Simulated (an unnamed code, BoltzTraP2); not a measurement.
# Carriers in Sr2SO (invented, alpha-NaFeO2 type), part 4 of 4

How do electrons and holes move in Sr2SO (invented, alpha-NaFeO2 type)? Find the band edges, their curvature and the transport coefficients against doping.

unnamed code; DFT PBE, scalar-relativistic, plane waves, PAW.

So far, gap on the ground-state mesh (eV): step 2 (a first look on a coarse mesh) 2.28; step 3 (rough relaxation) 2.45; step 4 (relaxing the structure) 2.52; step 6 (band mesh and path) 2.52.

**9. The same bands in BoltzTraP2**

BoltzTraP2 reads the same dense bands, as an independent check.

This step: DFT PBE, scalar-relativistic, plane waves, PAW; rigid bands, constant relaxation time (BoltzTraP2 26.3.1).

The run is started by

```
> btp2 -vv -n 2 interpolate -m 5 -e -0.12 -E 0.12 boltztrap.boltztrap
> btp2 -vv -n 2 integrate interpolation.bt2 300:1000:300
```

Numbers of over 12 decimals in the logs are rounded to 6 here.

The log of the run:

```text
[... loader messages cut ...]
INFO    │ successfully loaded a VASP calculation
INFO    │ Fermi energy: 0.299905
INFO    │ Number of independent second-order linear response tensors: 2
INFO    │ Nvalence (before BANDANA) = 32.0
INFO    │ BANDANA output
INFO    │ 10 0.157468 0.188770 True
INFO    │ 11 0.184336 0.205123 True
INFO    │ 12 0.201158 0.210473 True
INFO    │ 13 0.205951 0.239699 True
INFO    │ 14 0.210100 0.254487 True
INFO    │ 15 0.214863 0.254487 True
INFO    │ 16 0.345323 0.420891 True
INFO    │ 17 0.398149 0.467056 True
INFO    │ Nvalence (after BANDANA chops off low and high lying bands) = 12.0
INFO    │ there are 580 irreducible k points in the input
INFO    │ 2900 irreducible k points have been requested
INFO    │ 12 unique rotations
INFO    │ 34800 total k points in the sphere
INFO    │ 3052 irreducible k points have been generated
INFO    │ the interpolation took 0.985 s
INFO    │ about to save the results to <dir>
INFO    │ saving the results took 0.115 s
INFO    │ successfully loaded a BT2 calculation
INFO    │ Fermi energy: 0.299905
INFO    │ sucessfully loaded interpolation.bt2
INFO    │ rebuilding the bands took 0.756 s
INFO    │ computing the DOS took 0.472 s
INFO    │ smoothing the DOS took 0.000529 s
INFO    │ Temperatures: [300. 600. 900.]
INFO    │ Fermi level from DFT: 0.299905
INFO    │ Refined Fermi level: 0.299828
INFO    │ Intrinsic chemical potential for each T: [0.29982808 0.29982808 0.29982808]
INFO    │ Chemical potentials: [0.18384897 0.18432332 0.18479767 0.18527202 0.18574638 0.18622073
INFO    │  ...
INFO    │ computing the FD moments took 0.132 s
INFO    │ trace output file: interpolation.trace
INFO    │ conductivity/seebeck output file: interpolation.condtens
INFO    │ Hall coefficient output file: interpolation.halltens
INFO    │ JSON output file: interpolation.btj
```

The job ended after 5.4 s (2 threads of Arm Neoverse V2, shared host; peak memory 0.77 GiB).

Resolved: 1.6 or more steps of the interpolation mesh to the thermal or Fermi wavevector, and some 400 points in the thermal shell; interpolated between the rows of .condtens and .halltens to the stated doping; y agrees with x. Transport, by row:

```
T (K)  doping (cm^-3, + holes)  mu - E_VBM (eV)  S x (uV/K)  S z (uV/K)  sigma/tau x (1/(Ω m s))  sigma/tau z (1/(Ω m s))  kappa_e/tau x (W/(m K s))  kappa_e/tau z (W/(m K s))  R_H xyz, B along z (cm³/C)  resolved by the mesh
  300                 -1.00e21            2.771       -35.4       -36.5                  5.47e19                  5.13e19                    3.96e14                    3.66e14                    -0.00549                   yes
  300                 -3.00e20            2.606       -75.4       -75.1                  1.73e19                  1.61e19                    1.17e14                    1.07e14                     -0.0183                   yes
  300                 -1.00e20            2.529      -137.4      -137.2                  5.94e18                  5.49e18                    3.64e13                    3.39e13                     -0.0543                    no
  300                 -3.00e19            2.479      -225.1        -224                  1.81e18                  1.68e18                    1.04e13                    9.77e12                      -0.181                   yes
  300                 -1.00e19            2.445      -315.1      -313.2                  6.04e17                  5.63e17                    3.39e12                    3.20e12                      -0.544                   yes
  300                 -1.00e18            2.383      -511.3        -509                  6.04e16                  5.65e16                    3.35e11                    3.17e11                       -5.45                   yes
  300                  1.00e18           0.1081       580.2       565.8                  3.07e16                  1.59e16                    1.74e11                    8.21e10                        8.52                   yes
  300                  1.00e19           0.0473       383.1       368.8                  3.07e17                  1.58e17                    1.74e12                    8.22e11                       0.848                   yes
  300                  3.00e19           0.0163       291.3       276.9                  9.18e17                  4.69e17                    5.25e12                    2.47e12                       0.281                   yes
  300                  1.00e20          -0.0235       195.8       182.3                  3.04e18                  1.50e18                    1.77e13                    8.24e12                      0.0831                   yes
  300                  3.00e20          -0.0738       120.3       109.6                  8.81e18                  4.05e18                    5.48e13                    2.42e13                      0.0278                   yes
  300                  1.00e21          -0.1615        65.8        50.8                  2.55e19                  1.06e19                    1.73e14                    6.30e13                     0.00835                   yes
  600                 -1.00e21            2.764       -68.8       -70.7                  5.43e19                  5.09e19                    7.27e14                    6.89e14                    -0.00547                   yes
  600                 -3.00e20             2.59      -134.3      -134.9                  1.71e19                  1.58e19                    2.09e14                    1.96e14                     -0.0182                   yes
  600                 -1.00e20            2.497      -213.7      -214.1                  5.81e18                  5.38e18                    6.68e13                    6.24e13                     -0.0545                   yes
  600                 -3.00e19            2.421      -311.4      -311.5                  1.76e18                  1.63e18                    1.96e13                    1.83e13                      -0.182                   yes
  600                 -1.00e19             2.36      -404.3      -404.3                  5.87e17                  5.44e17                    6.48e12                    6.07e12                      -0.545                   yes
  600                 -1.00e18            2.239      -601.9      -601.8                  5.87e16                  5.44e16                    6.45e11                    6.04e11                       -5.45                   yes
  600                  1.00e18           0.2773       680.2       656.1                  2.74e16                  1.23e16                    3.08e11                    1.05e11                        8.48                   yes
  600                  1.00e19           0.1575       482.3       458.2                  2.74e17                  1.23e17                    3.09e12                    1.05e12                       0.848                   yes
  600                  3.00e19           0.0993       388.7       364.4                  8.19e17                  3.65e17                    9.27e12                    3.15e12                       0.283                   yes
  600                  1.00e20            0.032       288.4       263.7                  2.70e18                  1.18e18                    3.09e13                    1.04e13                      0.0847                   yes
  600                  3.00e20          -0.0381       202.8       176.7                  7.82e18                  3.29e18                    9.27e13                    2.97e13                      0.0282                   yes
  600                  1.00e21          -0.1385       125.8        91.8                  2.33e19                  8.65e18                    2.97e14                    8.58e13                     0.00834                   yes
  900                 -1.00e21            2.751       -98.9      -101.8                  5.34e19                  5.04e19                    1.02e15                    9.83e14                    -0.00549                   yes
  900                 -3.00e20            2.562      -177.4      -179.1                  1.68e19                  1.56e19                    2.93e14                    2.80e14                     -0.0183                   yes
  900                 -1.00e20            2.447      -263.1      -264.5                  5.67e18                  5.27e18                    9.52e13                    9.06e13                     -0.0547                   yes
  900                 -3.00e19            2.342      -363.5      -364.7                  1.71e18                  1.59e18                    2.82e13                    2.68e13                      -0.182                   yes
  900                 -1.00e19            2.254      -457.2      -458.3                  5.71e17                  5.31e17                    9.37e12                    8.91e12                      -0.547                   yes
  900                 -1.00e18            2.074      -655.1      -656.2                  5.72e16                  5.31e16                    9.33e11                    8.86e11                       -5.47                   yes
  900                  1.00e18            0.475       746.3       711.6                  2.38e16                  9.31e15                    4.05e11                    1.22e11                        8.42                   yes
  900                  1.00e19            0.296       548.2       513.6                  2.38e17                  9.28e16                    4.06e12                    1.23e12                       0.842                   yes
  900                  3.00e19           0.2099       454.1       419.4                  7.13e17                  2.77e17                    1.22e13                    3.69e12                        0.28                   yes
  900                  1.00e20           0.1132       352.4       317.4                  2.35e18                  9.03e17                    4.04e13                    1.22e13                      0.0839                   yes
  900                  3.00e20           0.0191       263.3       227.3                  6.87e18                  2.55e18                    1.20e14                    3.62e13                      0.0278                   yes
  900                  1.00e21          -0.1014       176.3       138.2                  2.11e19                  7.04e18                    3.83e14                    1.17e14                     0.00804                   yes
```

Where its mesh resolves the carriers it lies within 1 µV/K of the own sums, in the mean over directions.

**10. A request that does not fit**

In this try the input is made faulty on purpose, to show what that does.

An input tried on the way.

This step: DFT PBE, scalar-relativistic, plane waves, PAW (unnamed code).

Input file input.yaml:

```yaml
crystal:
  lattice:
    - [1.9794680156, 1.1428463917, 6.564552342]
    - [-1.9794680156, 1.1428463917, 6.564552342]
    - [0.0, -2.2856927833, 6.564552342]
  atoms:
    - { symbol: O, position: [1.0, 0.0, 0.0] }
    - { symbol: S, position: [0.5, 0.5, 0.5] }
    - { symbol: Sr, position: [0.2603313032, 0.2603313032, 0.2603313032] }
    - { symbol: Sr, position: [0.7396686968, 0.7396686968, 0.7396686968] }
kpoints:
  mp_grid: { grid: [10, 10, 10] }
hamiltonian:
  xc: pbe
scf:
  occupations: { method: fixed }
output:
  forces: true
  stress: true
  eigenvalues: true
phonons:
  supercell: [2, 2, 2]
  carrier_mobility: { mesh: [33, 33, 33] }
```

The run is started by

```
> dft run input.yaml --threads 2 --pin off --max-ram 5120MiB --backend cpu --events-out ev --progress --plain --runs-dir out
```

The log of the run:

```text
Error: invalid value for `phonons.carrier_mobility.mesh`: [33, 33, 33] has a division that is odd or under 6; the run checks its convergence on every second point of the mesh, which must leave 3 or more along each axis but a sheet's normal: use [34, 34, 34]
```

Wall time 0.05 s (2 threads); peak memory 0.093 GiB.

The input was rejected at the start.

The program's message: “Error: invalid value for `phonons.carrier_mobility.mesh`: [33, 33, 33] has a division that is odd or under 6; the run checks its convergence on every second point of the mesh, which must leave 3 or mo …”

The fault put into the input: an odd carrier mesh; the run halves it to check convergence, so it must be even.

**11. A request that does not fit**

In this try the input is made faulty on purpose, to show what that does.

input.yaml: that of step 10 with these lines changed.

```diff
@@ -21,3 +21,4 @@
 phonons:
-  supercell: [2, 2, 2]
-  carrier_mobility: { mesh: [33, 33, 33] }
+  method: dfpt
+  qpoints: [[0, 0, 0]]
+  electron_phonon_deformation_potentials: { window_half_width: 1.0 }
```

The log of the run:

```text
Error: phonons.electron_phonon_deformation_potentials: without scf.occupations: <smearing|tetrahedron|explicit> — under fixed occupations the pass over k and k+q converges the filled bands alone, so the bands above them are not fit to be written, and the export is of the bands about the Fermi level of a smeared state; use a smeared scf.occupations method
```

Elapsed: 0.02 s, on 2 threads; peak memory 0.031 GiB.

The input was rejected at the start.

The program's message: “Error: phonons.electron_phonon_deformation_potentials: without scf.occupations: <smearing|tetrahedron|explicit> — under fixed occupations the pass over k and k+q converges the filled bands alone, so t …”

The fault put into the input: the export needs empty bands converged at k and k + q, which fixed occupations do not give.

**12. Outcome**

| Item | Value |
| --- | --- |
| gap | 2.472 eV, indirect |
| valence-band maximum | Γ |
| conduction-band minimum | F |
| electron masses (mₑ) | 0.334, 0.379, 1.33 |
| electron valleys | 3 |
| hole masses along [100], from the top branch down (mₑ) | 1.43, 0.302 |
| hole masses along [001], from the top branch down (mₑ) | 1.45, 1.45 |
| Seebeck coefficient at 300 K, n-type 1e19 cm⁻³ (x, y, z) | -314, -314, -315 µV/K |
| Seebeck coefficient at 300 K, p-type 1e19 cm⁻³ (x, y, z) | 383, 383, 370 µV/K |

In words: Sr2SO (invented, alpha-NaFeO2 type) has an indirect gap of 2.47 eV at this level, from Γ to F, with conductivity masses of 0.47 mₑ (from the curvature) for electrons and 1.1 mₑ (thermal average) for holes. The conduction valley is strongly anisotropic: its heaviest mass is 4.0 times its lightest. The valence top is 2-fold degenerate, so holes have several branches whose masses depend on direction. At 1e20 cm⁻³ and 300 K the power factor over τ is about equal for electrons and holes. BoltzTraP2 and the finer own interpolation differ by 0 µV/K in the median over 35 shared points, 0 at most. Between 1e17 and 1e18 cm⁻³ the Seebeck coefficient of holes falls by 198 µV/K, the (k/e) ln 10 = 198 µV/K a decade of a non-degenerate gas. Semilocal functionals usually give gaps that are too small, and light masses that are too light along with them. Spin–orbit coupling is left out, which can shift and split bands of the heavier elements. The structure was built on a prototype and is not known to exist; its stability against other structures was not tested.

[Launcher and loader lines and one remark on files are left out of these logs.]

[Logs are printed without paths, hosts, clocks, repeated set-up lines and the standing remarks that a program may print on its own settings, such as how far it seeks lower states.]

[Hosts, paths, dates, database ids (printed as entryN), source tags and the programs' standing remarks are cut or masked in the printed files.]
